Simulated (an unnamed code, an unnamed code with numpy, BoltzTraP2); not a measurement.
# Strain and the band edges of SrCaTe2 (invented, CuAu-ordered zincblende type)

Wanted: volume and shear deformation potentials of SrCaTe2 (invented, CuAu-ordered zincblende type), with elastic constants from the same runs. The cell was relaxed beforehand at this level; its volume lies 9.9 % under that of the starting entry.

Program: the unnamed code. Level of theory: DFT PBE, scalar-relativistic, plane waves, PAW. Results are calculated unless marked as measured.

Most raw output is cut from this account.

## 1. The structure

The structure is tetragonal, space group P-4m2 (No. 115). Conventional cell: a = 5.154 Å, b = 5.154 Å, c = 7.276 Å, α = 90.00°, β = 90.00°, γ = 90.00°. Nearest to Ca lie 4 Te at 3.09 Å. Sr has 4 Te at 3.23 Å nearest. Nearest to Te lie 2 Ca at 3.09 Å and 2 Sr at 3.23 Å. Farther neighbours and most contacts between anions are not listed.

## 2. Tight relaxation

The runs that follow take small differences, which need a base closer to rest than an ordinary relaxation gives.

The input, input.yaml:

```yaml
crystal:
  lattice:
    - [5.1538828865, 0.0, 0.0]
    - [0.0, 5.1538828865, 0.0]
    - [0.0, 0.0, 7.2760965481]
  atoms:
    - { symbol: Ca, position: [0.0, 0.0, 0.0] }
    - { symbol: Sr, position: [0.5, 0.5, 0.5] }
    - { symbol: Te, position: [0.0, 0.5, 0.2333782353] }
    - { symbol: Te, position: [0.5, 0.0, 0.7666217647] }
kpoints:
  mp_grid: { grid: [6, 6, 4] }
hamiltonian:
  xc: pbe
scf:
  occupations: { method: fixed }
output:
  forces: true
  stress: true
  eigenvalues: true
relax:
  adjacent_minimum: "off"
  f_tol: 0.001
  max_steps: 60
  cell: { stress_tol: 0.01 }
```

Started as:

```bash
$ dft run input.yaml --threads 2 --pin off --max-ram 5120MiB --backend cpu --events-out ev --progress --plain --runs-dir out
```

The job ended after 27 s (2 threads of Intel Xeon Platinum 8488C (Sapphire Rapids), shared host; peak memory 0.55 GiB).

Little changed from the start: no atom moved by 0.005 Å and no cell edge by 0.1 %.

This step gave:

- free energy: -19326.7582 eV
- pressure: 1.99e-4 GPa
- energy per atom: -4831.6896 eV
- volume per atom: 48.30 Å³
- VBM k: -0.5, -0.5, 0
- CBM k: 0, 0, 0
- gap on the ground-state mesh: 2.761 eV
- direct gap on the ground-state mesh: 2.885 eV

## 3. Effective masses

Central differences along 13 directions give the curvature at each extremum. Two step lengths are used, which the caption names.

The input, input.yaml:

```yaml
crystal:
  lattice:
    - [5.1538173136, 0.0, 0.0]
    - [0.0, 5.1538173136, 0.0]
    - [0.0, 0.0, 7.2737488473]
  atoms:
    - { symbol: Ca, position: [0.0, 0.0, 0.0] }
    - { symbol: Sr, position: [0.5, 0.5, 0.5] }
    - { symbol: Te, position: [0.0, 0.5, 0.2334156203] }
    - { symbol: Te, position: [0.5, 0.0, 0.7665843797] }
kpoints:
  mp_grid: { grid: [6, 6, 4] }
hamiltonian:
  xc: pbe
scf:
  occupations: { method: gaussian, width: 0.01 }
  n_extra_bands: 10
output:
  eigenvalues: true
  eigenstates:
    kpoints:
      - [0.0, 0.0, 0.0]
      - [0.006562044, 0.0, 0.0]
      - [0.0, 0.006562044, 0.0]
      - [0.0, 0.0, 0.009261225]
      - [0.004640066, 0.004640066, 0.0]
      - [0.004640066, -0.004640066, 0.0]
      - [0.004640066, 0.0, 0.006548675]
      - [0.004640066, 0.0, -0.006548675]
      [... 204 more points cut here ...]
checkpoint:
  read: start.run
  write: ck
  compress: false
  write_wavefunctions: false
  write_every: 100000
```

Run time: 47 s. Hardware: 2 threads; peak memory 0.94 GiB; 94 s of CPU time.

Numbers from this step:

```yaml
free_energy: -19326.7583 eV
gap: 2.761 eV
least_direct_gap_at_the_extrema: 2.885 eV
```

Principal masses from central differences at 0.008 and 0.03 1/Å; none where several bands meet, where no mass tensor could be fitted or where the gap at the point is too small for a parabola. Band extrema:

```tsv
band	point	k1	k2	k3	valleys in the zone	degeneracy	E - E_VBM (eV)	direct gap there (eV)	m1 (m_e)	m2 (m_e)	m3 (m_e)	DOS mass of one valley (m_e)	conductivity mass (m_e)	non-parabolicity (1/eV)
conduction	Γ	0	0	0	1	1	2.761	2.885	0.295	0.295	0.303	0.298	0.298	-
conduction	M	-0.5	-0.5	0	1	2	3.018	3.018	-	-	-	-	-	-
valence	M	-0.5	-0.5	0	1	1	0	3.018	0.722	8.96	8.96	3.87	1.86	-
valence	X	0	-0.5	0	2	1	-0.061	4.013	8.89	13.5	42.4	17.2	14.3	-
```

The refined gap is 2.761 eV, within a few meV of the value on the ground-state mesh. Spin–orbit coupling is left out, and with these heavy atoms it can move the edges and change the masses.

## 4. Strained cell: uniform, +0.5 %

Uniform scaling of the cell gives the volume potentials and the stiffness against it.

The cell differs from the one that the last finished run ended in (a 5.154 → 5.180 Å, b 5.154 → 5.180 Å, c 7.274 → 7.310 Å).

The input, input.yaml:

```yaml
crystal:
  lattice:
    - [5.1795864002, 0.0, 0.0]
    - [0.0, 5.1795864002, 0.0]
    - [0.0, 0.0, 7.3101175915]
  atoms:
    - { symbol: Ca, position: [0.0, 0.0, 0.0] }
    - { symbol: Sr, position: [0.5, 0.5, 0.5] }
    - { symbol: Te, position: [0.0, 0.5, 0.2334156203] }
    - { symbol: Te, position: [0.5, 0.0, 0.7665843797] }
kpoints:
  mp_grid: { grid: [4, 4, 4] }
hamiltonian:
  xc: pbe
scf:
  occupations: { method: gaussian, width: 0.01 }
  n_extra_bands: 8
output:
  forces: true
  stress: true
  eigenvalues: true
  eigenstates: { kpoints: [[0.0, 0.0, 0.0], [0.5, 0.5, 0.0], [0.5, 0.5, 0.0]] }
  write_potential: true
  volumetric_format: npy
relax:
  adjacent_minimum: "off"
  f_tol: 0.002
  max_steps: 30
```

The job ended after 10 s (2 threads; peak memory 0.52 GiB; 20 s of CPU time).

No atom moved by 0.005 Å in the relaxation.

A gap read on the k-mesh alone can miss the band edges.

From the run's Fermi level; bands 1 to 26 are filled. Levels at the listed points:

```tsv
k1	k2	k3	band 24 (eV)	band 25 (eV)	band 26 (eV)	band 27 (eV)	band 28 (eV)	band 29 (eV)
0	0	0	-1.553	-1.481	-1.481	1.364	1.641	2.668
0.5	0.5	0	-1.54	-1.54	-1.364	1.663	1.663	2.448
0.5	0.5	0	-1.54	-1.54	-1.364	1.663	1.663	2.448
```

The pressure is -0.33 GPa.

## 5. Strained cell: uniform, -0.5 %

The same strain reversed: the difference of the two runs gives the linear term.

The cell differs from the one that the last finished run ended in (a 5.180 → 5.128 Å, b 5.180 → 5.128 Å, c 7.310 → 7.237 Å).

input.yaml, as its differences from that of step 4:

```diff
@@ -2,5 +2,5 @@
   lattice:
-    - [5.1795864002, 0.0, 0.0]
-    - [0.0, 5.1795864002, 0.0]
-    - [0.0, 0.0, 7.3101175915]
+    - [5.128048227, 0.0, 0.0]
+    - [0.0, 5.128048227, 0.0]
+    - [0.0, 0.0, 7.2373801031]
   atoms:
```

It took 13 s on 2 threads; peak memory 0.52 GiB; 26 s of CPU time.

Hardly anything moved in the relaxation; the energy changed by under 0.2 meV an atom.

From the run's Fermi level; bands 1 to 26 are filled. Levels at the listed points:

```tsv
k1	k2	k3	band 24 (eV)	band 25 (eV)	band 26 (eV)	band 27 (eV)	band 28 (eV)	band 29 (eV)
0	0	0	-1.611	-1.529	-1.529	1.397	1.588	2.676
0.5	0.5	0	-1.583	-1.583	-1.397	1.613	1.613	2.437
0.5	0.5	0	-1.583	-1.583	-1.397	1.613	1.613	2.437
```

The pressure is 0.36 GPa.

## 6. Strained cell: along x, +0.5 %

A stretch along x gives the potentials and stresses for that axis.

The cell differs from the one that the last finished run ended in (a 5.128 → 5.180 Å, b 5.128 → 5.154 Å, c 7.237 → 7.274 Å).

input.yaml, as its differences from that of step 5:

```diff
@@ -2,5 +2,5 @@
   lattice:
-    - [5.128048227, 0.0, 0.0]
-    - [0.0, 5.128048227, 0.0]
-    - [0.0, 0.0, 7.2373801031]
+    - [5.1795864002, 0.0, 0.0]
+    - [0.0, 5.1538173136, 0.0]
+    - [0.0, 0.0, 7.2737488473]
   atoms:
```

Run time: 20 s. Hardware: 2 threads; peak memory 0.55 GiB; 39 s of CPU time.

No atom moved by 0.005 Å in the relaxation.

From the run's Fermi level; bands 1 to 26 are filled. Levels at the listed points:

```tsv
k1	k2	k3	band 24 (eV)	band 25 (eV)	band 26 (eV)	band 27 (eV)	band 28 (eV)	band 29 (eV)
0	0	0	-1.571	-1.51	-1.489	1.374	1.625	2.67
0.5	0.5	0	-1.553	-1.553	-1.374	1.643	1.646	2.443
0.5	0.5	0	-1.553	-1.553	-1.374	1.643	1.646	2.443
```

## 7. Strained cell: along x, -0.5 %

The opposite sign, so that central differences cancel the even orders.

The cell differs from the one that the last finished run ended in (a 5.180 → 5.128 Å).

input.yaml, as its differences from that of step 6:

```diff
@@ -2,3 +2,3 @@
   lattice:
-    - [5.1795864002, 0.0, 0.0]
+    - [5.128048227, 0.0, 0.0]
     - [0.0, 5.1538173136, 0.0]
```

Elapsed: 20 s, on 2 threads; peak memory 0.55 GiB.

No atom moved by 0.005 Å in the relaxation.

From the run's Fermi level; bands 1 to 26 are filled. Levels at the listed points:

```tsv
k1	k2	k3	band 24 (eV)	band 25 (eV)	band 26 (eV)	band 27 (eV)	band 28 (eV)	band 29 (eV)
0	0	0	-1.592	-1.52	-1.498	1.387	1.605	2.675
0.5	0.5	0	-1.571	-1.57	-1.387	1.63	1.633	2.442
0.5	0.5	0	-1.571	-1.57	-1.387	1.63	1.633	2.442
```

## 8. Strained cell: along z, +0.5 %

A stretch along z gives the potentials and stresses for that axis.

The cell differs from the one that the last finished run ended in (a 5.128 → 5.154 Å, c 7.274 → 7.310 Å).

input.yaml, as its differences from that of step 7:

```diff
@@ -2,5 +2,5 @@
   lattice:
-    - [5.128048227, 0.0, 0.0]
+    - [5.1538173136, 0.0, 0.0]
     - [0.0, 5.1538173136, 0.0]
-    - [0.0, 0.0, 7.2737488473]
+    - [0.0, 0.0, 7.3101175915]
   atoms:
```

Wall time 10 s (2 threads); peak memory 0.52 GiB.

From the run's Fermi level; bands 1 to 26 are filled. Levels at the listed points:

```tsv
k1	k2	k3	band 24 (eV)	band 25 (eV)	band 26 (eV)	band 27 (eV)	band 28 (eV)	band 29 (eV)
0	0	0	-1.574	-1.49	-1.49	1.377	1.621	2.674
0.5	0.5	0	-1.558	-1.558	-1.377	1.65	1.65	2.447
0.5	0.5	0	-1.558	-1.558	-1.377	1.65	1.65	2.447
```

## 9. Strained cell: along z, -0.5 %

The cell differs from the one that the last finished run ended in (c 7.310 → 7.237 Å).

input.yaml, as its differences from that of step 8:

```diff
@@ -4,3 +4,3 @@
     - [0.0, 5.1538173136, 0.0]
-    - [0.0, 0.0, 7.3101175915]
+    - [0.0, 0.0, 7.2373801031]
   atoms:
```

Run time: 15 s. Hardware: 2 threads; peak memory 0.51 GiB.

From the run's Fermi level; bands 1 to 26 are filled. Levels at the listed points:

```tsv
k1	k2	k3	band 24 (eV)	band 25 (eV)	band 26 (eV)	band 27 (eV)	band 28 (eV)	band 29 (eV)
0	0	0	-1.589	-1.519	-1.519	1.384	1.609	2.671
0.5	0.5	0	-1.565	-1.565	-1.384	1.626	1.626	2.438
0.5	0.5	0	-1.565	-1.565	-1.384	1.626	1.626	2.438
```

## 10. Deformation potentials

Levels of different cells share no zero. Differences between bands need none; single edges are taken against the potential at the nuclei and a deep semicore band.

This step: DFT PBE, scalar-relativistic, plane waves, PAW (unnamed code with numpy post-processing).

This step gave:

```yaml
modulus_for_uniform_scaling_voigt: 23.1 GPa
conduction_volume_potential: 1.395 eV, from the deepest semicore band
valence_volume_potential: 3.574 eV, from the deepest semicore band
longitudinal_constants: 29.8, 29.8, 24.8 GPa, along x, y and z of the run's Cartesian frame, ions relaxed
effective_acoustic_potentials: 1.38, 3.43 eV, electrons and holes, as the scattering model takes them: the volume part, with a shear part where a uniaxial potential or b and d were obtained; below cubic symmetry the r.m.s. over the strain directions that were run, each counted once
bulk_modulus: 23.1 GPa
volume_deformation_potential_of_the_gap: -2.178 eV, dE_gap/dlnV
pressure_coefficient_of_the_gap: 91.9 meV/GPa
```

Central differences at +-0.005; hydro per unit volume strain; mean over a degenerate set; potential at the nuclei: smooth potential under a Gaussian of 0.2 Å, mean over atoms; neither reference gives absolute potentials. Deformation, by row:

```tsv
strain	band	point	kx (Å⁻¹)	ky (Å⁻¹)	kz (Å⁻¹)	dE/d(strain), from the electrostatic potential at the nuclei (eV)	the same from the deepest semicore band (eV)	lowest branch less the mean (eV)	highest branch less the mean (eV)
hydro	conduction	Γ	0	0	0	-0.397	1.395	-	-
hydro	conduction	M	-0.61	-0.61	0	2.355	4.148	0	0
hydro	valence	M	-0.61	-0.61	0	1.781	3.574	-	-
xx	conduction	Γ	0	0	0	-0.399	1.417	-	-
xx	conduction	M	-0.61	-0.61	0	2.188	4.004	-0.293	0.293
xx	valence	M	-0.61	-0.61	0	2.12	3.935	-	-
zz	conduction	Γ	0	0	0	-0.392	1.342	-	-
zz	conduction	M	-0.61	-0.61	0	2.693	4.427	0	0
zz	valence	M	-0.61	-0.61	0	1.111	2.845	-	-
```

One per cent more volume, by uniform scaling, moves the gap of 2.76 eV by -22 meV.

## 11. What came out

| Item | Value |
| --- | --- |
| modulus for uniform scaling (Voigt) | 23.1 GPa |
| conduction volume potential | 1.395 eV, from the deepest semicore band |
| valence volume potential | 3.574 eV, from the deepest semicore band |
| longitudinal constants | 29.8, 29.8, 24.8 GPa, along x, y and z of the run's Cartesian frame, ions relaxed |
| effective acoustic potentials | 1.38, 3.43 eV, electrons and holes, as the scattering model takes them: the volume part, with a shear part where a uniaxial potential or b and d were obtained; below cubic symmetry the r.m.s. over the strain directions that were run, each counted once |
| bulk modulus | 23.1 GPa |
| volume deformation potential of the gap | -2.178 eV, dE_gap/dlnV |
| pressure coefficient of the gap | 91.9 meV/GPa |

**Reading.** The gap changes by -2.18 eV per unit of uniform volume strain, and by 92 meV per GPa of hydrostatic pressure. Uniform shrinking of the cell opens the gap. Differences between bands need no reference. Shifts of a single edge depend on the reference, and neither one used here is absolute. Spin–orbit coupling is left out, which can shift and split bands of the heavier elements. The structure was built on a prototype and is not known to exist; its stability against other structures was not tested.

[Launcher and loader lines and one remark on files are left out of these logs.]

[Logs are printed without paths, hosts, clocks, repeated set-up lines and the standing remarks that a program may print on its own settings, such as how far it seeks lower states.]

[Hosts, paths, dates, database ids (printed as entryN), source tags and the programs' standing remarks are cut or masked in the printed files.]
